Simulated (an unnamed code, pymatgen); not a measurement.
## From a powder pattern to the unit cell

Radiation: Cu Kα (mean) X-rays, λ = 1.54184 Å. One phase. Its formula is Li2CoCl2F2. Its calculated density is 3.10 g/cm³.

Simulated with pymatgen: kinematic powder X-ray diffraction, neutral independent atoms without anomalous dispersion, Lorentz-polarisation factor of an unpolarised beam without monochromator; isotropic B of 0.74 Å² (Co), 1.15 Å² (Cl), 1.18 Å² (F) and 1.41 Å² (Li). Listed are lines of intensity 2 or more between 10° and 75°, the first 20.

2θ in degrees (relative intensity): 16.694 (100), 18.134 (81), 30.850 (5.4), 33.090 (50), 33.757 (4.3), 33.871 (4.6), 36.743 (44), 40.444 (73), 42.398 (8.7), 43.946 (14), 44.654 (24), 48.713 (10), 51.636 (3.7), 53.133 (5.0), 55.781 (40), 56.428 (4.3), 57.330 (14), 58.380 (9.3), 58.676 (10), 61.463 (4.5)

Q: What are the crystal system, the lattice parameters and the possible space groups?

A cell with orthorhombic axes accounts for every line: 1/d² = h²/a² + k²/b² + l²/c². Least squares over the listed lines gives 1/a² = 0.025014, 1/b² = 0.010447 and 1/c² = 0.100983 Å⁻².

| 2θ (°) | 1/d² obs | hkl | 1/d² calc |
| --- | --- | --- | --- |
| 16.694 | 0.03546 | 110 | 0.03546 |
| 18.134 | 0.04179 | 020 | 0.04179 |
| 30.850 | 0.11903 | 130 | 0.11903 |
| 33.090 | 0.13645 | 111 | 0.13644 |
| 33.757 | 0.14184 | 220 | 0.14184 |
| 33.871 | 0.14277 | 021 | 0.14277 |
| 36.743 | 0.16714 | 040 | 0.16715 |
| 40.444 | 0.20104 | 201 | 0.20104 |
| 42.398 | 0.22002 | 131 | 0.22002 |
| 43.946 | 0.23557 | 310 | 0.23557 |
| 44.654 | 0.24283 | 221 | 0.24283 |
| 48.713 | 0.28618 | 150 | 0.28618 |
| 51.636 | 0.31914 | 330 | 0.31914 |
| 53.133 | 0.33655 | 311 | 0.33655 |
| 55.781 | 0.36819 | 241 | 0.36819 |
| 56.428 | 0.37607 | 060 | 0.37608 |
| 57.330 | 0.38717 | 151 | 0.38716 |
| 58.380 | 0.40022 | 400 | 0.40022 |
| 58.676 | 0.40393 | 002 | 0.40393 |
| 61.463 | 0.43939 | 112 | 0.43939 |

Cell: a = 6.3228 Å, b = 9.7839 Å, c = 3.1468 Å; volume 194.7 Å³. The axes may be named in another order, which changes the symbols below.

All indices obey h+k=2n, so the lattice is C-centred (C). The space group sets no further condition on zones or rows. Absences alone leave C222, Cmm2, C2mm, Cm2m and Cmmm; intensities must choose among them. The listed lines don't settle it: they also obey conditions that the true group lacks (for one, 00l: l=2n), since the lines that break them are weak, overlapped or out of range. Groups such as C222_1, each with conditions of its own, can't be excluded from this list.

Z = ρV/(1.6605 M) = 3.10 × 194.7/(1.6605 × 181.72) = 2.00, so Z = 2.

Structure used (Li2CoCl2F2, Cmmm (no. 65)):

```csv
site,atom,x,y,z
2a,Co,0,0,0
4h,Cl,0.2646,0,1/2
4i,F,1/2,0.2832,0
4f,Li,1/4,1/4,1/2
```

The structure is made up (other elements in a known structure type) and was relaxed with DFT (PBEsol) in that symmetry; it need not be stable.

Measured cost of the runs behind these results (Li2CoCl2F2), all on 4 threads of Arm Neoverse V1, shared host:

| program | run | level | atoms | k-mesh | cutoff | wall time |
| --- | --- | --- | --- | --- | --- | --- |
| pymatgen | X-ray powder pattern | – | – | – | – | 1.7 s |
| unnamed code | cell relaxation | PBEsol, spin-polarised | 7 | 5×5×8 | 420 eV | 74 s |

[Logs are printed without paths, hosts, clocks, repeated set-up lines and the standing remarks that a program may print on its own settings, such as how far it seeks lower states.]

[A formula made up here can match a known compound.]
